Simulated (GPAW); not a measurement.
**Screening of a field by SbI3 monolayer**

How does SbI3 monolayer screen a perpendicular field?

Main program and level: GPAW 26.7.0; GPAW, PAW setups; layer in a repeated cell with vacuum, relaxation of atoms and in-plane cell, in the first sound run; inputs show where later runs differ.

### Step 1. Starting point

The cell holds 8 atoms: 6 I and 2 Sb. Its edges and angles: a = 6.907 Å, b = 6.907 Å, c = 19.149 Å, α = 90.0°, β = 90.0°, γ = 120.0°. Vacuum lies along c.

### Step 2. Relaxing the atoms

The atoms are relaxed first, since the surface dipole, and with it the work function, follows the positions of the outer layers.

The input, run.py:

```python
import json
import numpy as np
from ase import Atoms
from ase.filters import FrechetCellFilter
from ase.optimize import BFGS
from gpaw import GPAW, PW

slab = Atoms(
    ['I', 'I', 'I', 'Sb', 'Sb', 'I', 'I', 'I'],
    positions=[
        [4.42032, 0.00000, 8.00000],
        [-2.21016, 3.82811, 8.00000],
        [1.24321, 2.15331, 8.00000],
        [-0.00000, 3.98761, 9.57474],
        [3.45338, 1.99381, 9.57474],
        [2.48643, 0.00000, 11.14948],
        [-1.24321, 2.15331, 11.14948],
        [2.21016, 3.82811, 11.14948]],
    cell=[[6.90675, 0.0, 0.0], [-3.45337, 5.98142, 0.0], [0.0, 0.0, 19.1495]],
    pbc=[True, True, True])

slab.calc = GPAW(mode=PW(600), xc='PBE', kpts={'size': (6, 6, 1), 'gamma': True},
                 occupations={'name': 'fermi-dirac', 'width': 0.05}, nbands='160%',
                 convergence={'density': 1e-05}, maxiter=200,
                 symmetry={'tolerance': 1e-3}, txt='slab.txt')
result = {}
# The in-plane cell is free; stress needs a cell that repeats along all three vectors
path = []
opt = BFGS(FrechetCellFilter(slab, mask=[1, 1, 0, 0, 0, 1]), maxstep=0.2)
opt.attach(lambda: path.append((slab.get_potential_energy(), slab.positions.tolist(), slab.get_forces().tolist())))
result['relaxed'] = bool(opt.run(fmax=0.02, steps=45))
result['path'] = path
result['cell'] = slab.cell.tolist()
print('in-plane lattice', slab.cell.cellpar().round(4)[[0, 1, 5]])
energy = slab.get_potential_energy()
fermi = slab.calc.get_fermi_level()
v = slab.calc.get_electrostatic_potential().mean((0, 1)) - fermi
n = slab.calc.get_pseudo_density().mean((0, 1))
L = slab.cell[2, 2]
z = np.arange(len(v)) * L / len(v)
low, high = slab.positions[:, 2].min(), slab.positions[:, 2].max()
below, above = np.interp([low - 5.8, high + 5.8], z, v)
slopes = [np.interp(x, z, np.gradient(v, z)) for x in (low - 5.8, high + 5.8)]
eps = np.array([[slab.calc.get_eigenvalues(k, s) for k in range(len(slab.calc.get_ibz_k_points()))]
                for s in range(slab.calc.get_number_of_spins())]) - fermi
top, bottom = eps[eps < 0].max(), eps[eps > 0].min()
dipole = slab.get_dipole_moment()[2]
print(f'energy {energy:.4f} eV, Fermi level {fermi:.4f} eV, dipole {dipole:.5f} e A')
print(f'potential 5.8 A off the faces, from the Fermi level: lower {below:.4f} eV, upper {above:.4f} eV')
print(f'slope of the potential there: lower {slopes[0]:.5f}, upper {slopes[1]:.5f} eV/A')
print(f'nearest levels on the mesh: {top:.4f} and {bottom:.4f} eV')
print('magnetic moment', round(slab.get_magnetic_moment(), 3))
result.update(energy=energy, fermi=fermi, dipole=dipole, below=below, above=above, slopes=slopes, edges=[top, bottom],
              z=z.tolist(), v=v.tolist(), n=n.tolist(), positions=slab.positions.tolist(),
              forces=slab.get_forces(apply_constraint=False).tolist(), moments=slab.get_magnetic_moments().tolist())
json.dump(result, open('result.json', 'w'))
```

The run is started by

```console
$ OMP_NUM_THREADS=1 OPENBLAS_NUM_THREADS=1 python run.py
```

The program printed:

```text
Step          Energy          fmax
BFGS:    0      -15.949078        3.889143
BFGS:    1      -17.381349        3.144117
BFGS:    2      -20.125296        1.148187
BFGS:    3      -20.453279        0.567001
BFGS:    4      -20.492229        0.356207
BFGS:    5      -20.498587        0.303572
BFGS:    6      -20.513810        0.211164
BFGS:    7      -20.543402        0.271453
BFGS:    8      -20.592574        0.290657
BFGS:    9      -20.645620        0.215432
BFGS:   10      -20.671865        0.086039
BFGS:   11      -20.675318        0.045173
BFGS:   12      -20.675696        0.043114
BFGS:   13      -20.675949        0.041580
BFGS:   14      -20.676481        0.038242
BFGS:   15      -20.677703        0.032448
BFGS:   16      -20.679400        0.036723
BFGS:   17      -20.680935        0.023341
BFGS:   18      -20.681396        0.006992
in-plane lattice [  7.6608   7.6608 120.    ]
energy -20.6814 eV, Fermi level -2.1855 eV, dipole -0.00018 e A
potential 5.8 A off the faces, from the Fermi level: lower 5.0973 eV, upper 5.0979 eV
slope of the potential there: lower -0.00018, upper -0.00010 eV/A
nearest levels on the mesh: -1.1671 and 1.0746 eV
magnetic moment 0.0
```

Run time: 70 min. Hardware: 1 thread of Arm Neoverse V2, shared host; peak memory 1.3 GiB.

This step gave:

```
dipole along the normal                    : -1.83e-4 e·Å
levels nearest the Fermi level on the mesh : -1.167, 1.075 eV from the Fermi level
```

The electrostatic potential energy of an electron (without an applied field's), less the Fermi level, planar mean by z:

```csv
z (Å),"electrostatic potential energy of an electron (without an applied field's), less the Fermi level, planar mean (eV)"
0.0,5.10
0.5,5.10
1.0,5.10
1.5,5.10
2.0,5.10
2.5,5.10
3.0,5.10
3.5,5.10
4.0,5.10
4.5,5.09
5.0,5.08
5.5,5.04
6.0,4.86
6.5,4.04
7.0,0.679
7.5,-8.60
8.0,-10.3
8.5,-1.97
9.0,-1.65
9.5,-6.07
10.0,-3.00
10.5,-0.925
11.0,-7.53
11.5,-11.1
12.0,-1.47
12.5,3.46
13.0,4.72
13.5,5.01
14.0,5.08
14.5,5.09
15.0,5.10
15.5,5.10
16.0,5.10
16.5,5.10
17.0,5.10
17.5,5.10
18.0,5.10
18.5,5.10
19.0,5.10
```

The pseudo valence density, planar mean oscillates, so the rows of the table below give means over windows of 1.11 Å about each position, cut where the curve ends. Its maxima inside the range that stand out by 2 % of the span (Å: e/Å³): 7.4: 0.225, 8.4: 0.253, 9.6: 0.636, 10.8: 0.253, 11.8: 0.225. Its minima: 7.7: 0.120, 8.9: 0.200, 10.3: 0.200, 11.5: 0.120.

Table of pseudo valence density, planar mean by z; means over each step:

```csv
z (Å),"pseudo valence density, planar mean (e/Å³)"
3.88,3.4e-5
4.99,9.5e-4
6.10,0.0239
7.21,0.164
8.32,0.206
9.43,0.425
10.54,0.232
11.65,0.172
12.76,0.0512
13.87,0.00213
14.98,8.0e-5
16.09,3.0e-6
```

The relaxation lowered the energy of the cell by 4.73 eV (energies extrapolated to zero smearing; the optimiser's log prints free energies). The largest force left on a free atom is 0.0024 eV/Å.

### Step 3. Plane waves, PBE

The work function is the vacuum plateau of the electrostatic potential less the Fermi level; a dipole layer lets the two faces have plateaus of their own.

This step: GPAW, PAW setups; slab in vacuum (GPAW 26.7.0).

The cell differs from the one that the last finished run ended in (c 19.149 → 19.581 Å).

The input, run.py:

```python
import json
import numpy as np
from ase import Atoms
from gpaw import GPAW, PW

slab = Atoms(
    ['I', 'I', 'I', 'Sb', 'Sb', 'I', 'I', 'I'],
    positions=[
        [4.95158, -0.00000, 8.00000],
        [-2.47579, 4.28820, 8.00000],
        [1.35459, 2.34622, 8.00000],
        [-0.00000, 4.42294, 9.79033],
        [3.83039, 2.21148, 9.79033],
        [2.70918, -0.00000, 11.58066],
        [-1.35459, 2.34622, 11.58066],
        [2.47579, 4.28820, 11.58066]],
    cell=[[7.66077, -0.0, 0.0], [-3.83038, 6.63442, 0.0], [0.0, 0.0, 19.5807]],
    pbc=[True, True, False])

slab.calc = GPAW(mode=PW(400), xc='PBE', kpts={'size': (6, 6, 1), 'gamma': True},
                 occupations={'name': 'fermi-dirac', 'width': 0.05}, nbands='160%',
                 convergence={'density': 1e-05}, maxiter=200,
                 poissonsolver={'dipolelayer': 'xy'},
                 symmetry={'tolerance': 1e-3}, txt='slab.txt')
result = {}
energy = slab.get_potential_energy()
fermi = slab.calc.get_fermi_level()
v = slab.calc.get_electrostatic_potential().mean((0, 1)) - fermi
n = slab.calc.get_pseudo_density().mean((0, 1))
L = slab.cell[2, 2]
z = np.arange(len(v)) * L / len(v)
low, high = slab.positions[:, 2].min(), slab.positions[:, 2].max()
below, above = np.interp([low - 5.8, high + 5.8], z, v)
slopes = [np.interp(x, z, np.gradient(v, z)) for x in (low - 5.8, high + 5.8)]
eps = np.array([[slab.calc.get_eigenvalues(k, s) for k in range(len(slab.calc.get_ibz_k_points()))]
                for s in range(slab.calc.get_number_of_spins())]) - fermi
top, bottom = eps[eps < 0].max(), eps[eps > 0].min()
dipole = slab.get_dipole_moment()[2]
print(f'energy {energy:.4f} eV, Fermi level {fermi:.4f} eV, dipole {dipole:.5f} e A')
print(f'potential 5.8 A off the faces, from the Fermi level: lower {below:.4f} eV, upper {above:.4f} eV')
print(f'slope of the potential there: lower {slopes[0]:.5f}, upper {slopes[1]:.5f} eV/A')
print(f'nearest levels on the mesh: {top:.4f} and {bottom:.4f} eV')
print('magnetic moment', round(slab.get_magnetic_moment(), 3))
result.update(energy=energy, fermi=fermi, dipole=dipole, below=below, above=above, slopes=slopes, edges=[top, bottom],
              z=z.tolist(), v=v.tolist(), n=n.tolist(), positions=slab.positions.tolist(),
              forces=slab.get_forces(apply_constraint=False).tolist(), moments=slab.get_magnetic_moments().tolist())
json.dump(result, open('result.json', 'w'))
```

The program printed:

```text
energy -20.4252 eV, Fermi level -2.2429 eV, dipole -0.00089 e A
potential 5.8 A off the faces, from the Fermi level: lower 5.0886 eV, upper 5.0938 eV
slope of the potential there: lower -0.00007, upper 0.00007 eV/A
nearest levels on the mesh: -1.1741 and 1.0685 eV
magnetic moment 0.0
```

The job ended after 2.2 min (1 thread; peak memory 0.51 GiB).

This step gave:

```yaml
dipole_along_the_normal: -8.92e-4 e·Å
levels_nearest_the_fermi_level_on_the_mesh: -1.174, 1.069 eV from the Fermi level
upper_work_function: 5.094 eV
lower_work_function: 5.089 eV
upper_ionisation_energy: 6.268 eV
```

The electrostatic potential energy of an electron (without an applied field's), less the Fermi level, planar mean by z:

```csv
z (Å),"electrostatic potential energy of an electron (without an applied field's), less the Fermi level, planar mean (eV)"
0.0,5.09
0.5,5.09
1.0,5.09
1.5,5.09
2.0,5.09
2.5,5.09
3.0,5.09
3.5,5.09
4.0,5.09
4.5,5.09
5.0,5.08
5.5,5.06
6.0,4.96
6.5,4.53
7.0,2.66
7.5,-4.01
8.0,-12.0
8.5,-4.99
9.0,-0.739
9.5,-4.43
10.0,-5.22
10.5,-0.890
11.0,-3.65
11.5,-11.8
12.0,-5.70
12.5,2.03
13.0,4.38
13.5,4.93
14.0,5.06
14.5,5.09
15.0,5.09
15.5,5.09
16.0,5.09
16.5,5.09
17.0,5.09
17.5,5.09
18.0,5.09
18.5,5.09
19.0,5.09
```

The pseudo valence density, planar mean oscillates, so the rows of the table below give means over windows of 1.12 Å about each position, cut where the curve ends. Its maxima inside the range that stand out by 2 % of the span (Å: e/Å³): 7.5: 0.227, 8.6: 0.255, 9.8: 0.636, 11.0: 0.255, 12.0: 0.227. Its minima: 8.0: 0.112, 9.0: 0.200, 10.6: 0.200, 11.6: 0.112.

The pseudo valence density, planar mean by z; means over each step:

| z (Å) | pseudo valence density, planar mean (e/Å³) |
| --- | --- |
| 3.92 | 2.0e-5 |
| 5.04 | 5.9e-4 |
| 6.16 | 0.0154 |
| 7.28 | 0.153 |
| 8.40 | 0.197 |
| 9.52 | 0.402 |
| 10.64 | 0.251 |
| 11.76 | 0.177 |
| 12.88 | 0.0660 |
| 14.00 | 0.00285 |
| 15.12 | 1.0e-4 |
| 16.24 | 3.8e-6 |

The layer is gapped, so the Fermi level lies somewhere inside the gap, set by smearing and numerics, and these work functions are no property of the material; the band edges below the vacuum level are. The potential is flat to 6.8e-5 eV/Å where it is read, so the vacuum is wide enough.

### Step 4. Field on

A uniform field along the normal polarises the slab; the atoms stay fixed, so this is the electronic response alone.

run.py: that of step 3 with these lines changed.

```diff
@@ -4,2 +4,3 @@
 from gpaw import GPAW, PW
+from gpaw.external import ConstantElectricField
 
@@ -23,2 +24,3 @@
                  poissonsolver={'dipolelayer': 'xy'},
+                 external=ConstantElectricField(-0.2, [0, 0, 1]),
                  symmetry={'tolerance': 1e-3}, txt='slab.txt')
```

The program printed:

```text
energy -20.4569 eV, Fermi level -2.2063 eV, dipole -0.31702 e A
potential 5.8 A off the faces, from the Fermi level: lower 4.4912 eV, upper 5.6199 eV
slope of the potential there: lower 0.00008, upper 0.00021 eV/A
nearest levels on the mesh: -1.2123 and 1.0300 eV
magnetic moment 0.0
```

It took 5.9 min on 1 thread; peak memory 0.82 GiB.

This step gave:

| Quantity | Value |
| --- | --- |
| dipole along the normal | -0.3170 e·Å |
| levels nearest the Fermi level on the mesh | -1.212, 1.030 eV from the Fermi level |
| potential below the slab, the applied field's own ramp left out | 4.491 eV from the Fermi level |
| potential above the slab, the applied field's own ramp left out | 5.620 eV from the Fermi level |

The electrostatic potential energy of an electron (without an applied field's), less the Fermi level, planar mean by z:

```csv
z (Å),"electrostatic potential energy of an electron (without an applied field's), less the Fermi level, planar mean (eV)"
0.0,5.06
0.5,4.49
1.0,4.49
1.5,4.49
2.0,4.49
2.5,4.49
3.0,4.49
3.5,4.49
4.0,4.49
4.5,4.49
5.0,4.49
5.5,4.47
6.0,4.37
6.5,3.96
7.0,2.13
7.5,-4.46
8.0,-12.4
8.5,-5.27
9.0,-0.922
9.5,-4.52
10.0,-5.22
10.5,-0.798
11.0,-3.46
11.5,-11.5
12.0,-5.33
12.5,2.48
13.0,4.87
13.5,5.44
14.0,5.58
14.5,5.61
15.0,5.62
15.5,5.62
16.0,5.62
16.5,5.62
17.0,5.62
17.5,5.62
18.0,5.62
18.5,5.62
19.0,5.62
```

Force by atom:

```csv
atom,x (eV/Å),y (eV/Å),z (eV/Å),size
I1,-0.019,0.000,0.030,0.035
I2,0.010,-0.017,0.030,0.035
I3,0.010,0.017,0.030,0.035
Sb4,0.000,0.000,-0.102,0.102
Sb5,0.000,0.000,-0.102,0.102
I6,-0.027,0.000,0.038,0.047
I7,0.013,-0.023,0.038,0.047
I8,0.013,0.023,0.038,0.047
```

The dipole is now -0.317 e Å, against -8.9e-4 in the run without a field.

### Step 5. Field on

run.py: that of step 4 with these lines changed.

```diff
@@ -24,3 +24,3 @@
                  poissonsolver={'dipolelayer': 'xy'},
-                 external=ConstantElectricField(-0.2, [0, 0, 1]),
+                 external=ConstantElectricField(-0.1, [0, 0, 1]),
                  symmetry={'tolerance': 1e-3}, txt='slab.txt')
```

The program printed:

```text
energy -20.4331 eV, Fermi level -2.2146 eV, dipole -0.15848 e A
potential 5.8 A off the faces, from the Fermi level: lower 4.7810 eV, upper 5.3452 eV
slope of the potential there: lower 0.00001, upper 0.00014 eV/A
nearest levels on the mesh: -1.2028 and 1.0397 eV
magnetic moment 0.0
```

The job ended after 5.8 min (1 thread; peak memory 0.82 GiB).

This step gave:

| Item | Value |
| --- | --- |
| dipole along the normal | -0.1585 e·Å |
| levels nearest the Fermi level on the mesh | -1.203, 1.040 eV from the Fermi level |
| potential below the slab, the applied field's own ramp left out | 4.781 eV from the Fermi level |
| potential above the slab, the applied field's own ramp left out | 5.345 eV from the Fermi level |

Electrostatic potential energy of an electron (without an applied field's), less the Fermi level, planar mean against z:

z (Å), electrostatic potential energy of an electron (without an applied field's), less the Fermi level, planar mean (eV) and a bar from the least value:
```
      0.0        5.1 ##############################
      0.5        4.8 #############################
      1.0        4.8 #############################
      1.5        4.8 #############################
      2.0        4.8 #############################
      2.5        4.8 #############################
      3.0        4.8 #############################
      3.5        4.8 #############################
      4.0        4.8 #############################
      4.5        4.8 #############################
      5.0        4.8 #############################
      5.5        4.8 #############################
      6.0        4.7 #############################
      6.5        4.2 ############################
      7.0        2.4 #########################
      7.5       -4.2 ##############
      8.0      -12.2 
      8.5       -5.1 ############
      9.0       -0.8 ###################
      9.5       -4.5 #############
     10.0       -5.2 ############
     10.5       -0.9 ###################
     11.0       -3.6 ###############
     11.5      -11.7 #
     12.0       -5.5 ###########
     12.5        2.2 #########################
     13.0        4.6 #############################
     13.5        5.2 ##############################
     14.0        5.3 ##############################
     14.5        5.3 ##############################
     15.0        5.3 ##############################
     15.5        5.3 ##############################
     16.0        5.3 ##############################
     16.5        5.3 ##############################
     17.0        5.3 ##############################
     17.5        5.3 ##############################
     18.0        5.3 ##############################
     18.5        5.3 ##############################
     19.0        5.3 ##############################
```

Force by atom:

```csv
atom,x (eV/Å),y (eV/Å),z (eV/Å),size
I1,-0.0078,0.0001,0.0142,0.0162
I2,0.0038,-0.0069,0.0142,0.0162
I3,0.0040,0.0067,0.0142,0.0162
Sb4,0.0000,0.0000,-0.0515,0.0515
Sb5,-0.0001,0.0000,-0.0515,0.0515
I6,-0.0151,0.0001,0.0199,0.0249
I7,0.0074,-0.0131,0.0199,0.0250
I8,0.0076,0.0130,0.0199,0.0250
```

The dipole is now -0.158 e Å, against -8.9e-4 in the run without a field.

### Step 6. In a field

run.py: that of step 5 with these lines changed.

```diff
@@ -24,3 +24,3 @@
                  poissonsolver={'dipolelayer': 'xy'},
-                 external=ConstantElectricField(-0.1, [0, 0, 1]),
+                 external=ConstantElectricField(-0.05, [0, 0, 1]),
                  symmetry={'tolerance': 1e-3}, txt='slab.txt')
```

The program printed:

```text
energy -20.4272 eV, Fermi level -2.2508 eV, dipole -0.07924 e A
potential 5.8 A off the faces, from the Fermi level: lower 4.9580 eV, upper 5.2402 eV
slope of the potential there: lower -0.00003, upper 0.00010 eV/A
nearest levels on the mesh: -1.1663 and 1.0762 eV
magnetic moment 0.0
```

It took 5.8 min on 1 thread; peak memory 0.82 GiB.

Table of electrostatic potential energy of an electron (without an applied field's), less the Fermi level, planar mean by z:

z (Å), electrostatic potential energy of an electron (without an applied field's), less the Fermi level, planar mean (eV) and a bar from the least value:
```
        0        5.1 ##############################
        1        5.0 ##############################
        2        5.0 ##############################
        3        5.0 ##############################
        4        5.0 ##############################
        5        5.0 ##############################
        6        4.8 #############################
        7        2.5 #########################
        8      -12.1 
        9       -0.8 ####################
       10       -5.2 ############
       11       -3.6 ###############
       12       -5.6 ###########
       13        4.5 #############################
       14        5.2 ##############################
       15        5.2 ##############################
       16        5.2 ##############################
       17        5.2 ##############################
       18        5.2 ##############################
       19        5.2 ##############################
```

### Step 7. In a field

run.py: that of step 6 with these lines changed.

```diff
@@ -24,3 +24,3 @@
                  poissonsolver={'dipolelayer': 'xy'},
-                 external=ConstantElectricField(-0.05, [0, 0, 1]),
+                 external=ConstantElectricField(0.05, [0, 0, 1]),
                  symmetry={'tolerance': 1e-3}, txt='slab.txt')
```

The program printed:

```text
energy -20.4272 eV, Fermi level -2.2507 eV, dipole 0.07924 e A
potential 5.8 A off the faces, from the Fermi level: lower 5.2401 eV, upper 4.9580 eV
slope of the potential there: lower -0.00010, upper 0.00003 eV/A
nearest levels on the mesh: -1.1664 and 1.0762 eV
magnetic moment 0.0
```

Run time: 5.8 min. Hardware: 1 thread; peak memory 0.82 GiB.

Table of electrostatic potential energy of an electron (without an applied field's), less the Fermi level, planar mean by z:

z (Å), electrostatic potential energy of an electron (without an applied field's), less the Fermi level, planar mean (eV) and a bar from the least value:
```
        0        5.1 ##############################
        1        5.2 ##############################
        2        5.2 ##############################
        3        5.2 ##############################
        4        5.2 ##############################
        5        5.2 ##############################
        6        5.1 ##############################
        7        2.8 ##########################
        8      -11.9 
        9       -0.7 ####################
       10       -5.2 ############
       11       -3.7 ##############
       12       -5.8 ###########
       13        4.3 ############################
       14        4.9 #############################
       15        5.0 ##############################
       16        5.0 ##############################
       17        5.0 ##############################
       18        5.0 ##############################
       19        5.0 ##############################
```

[end of part 1 of 2]

[Logs are printed without paths, hosts, clocks, repeated set-up lines and the standing remarks that a program may print on its own settings, such as how far it seeks lower states.]

[Hosts, paths, dates, database ids (printed as entryN), source tags and the programs' standing remarks are cut or masked in the printed files.]
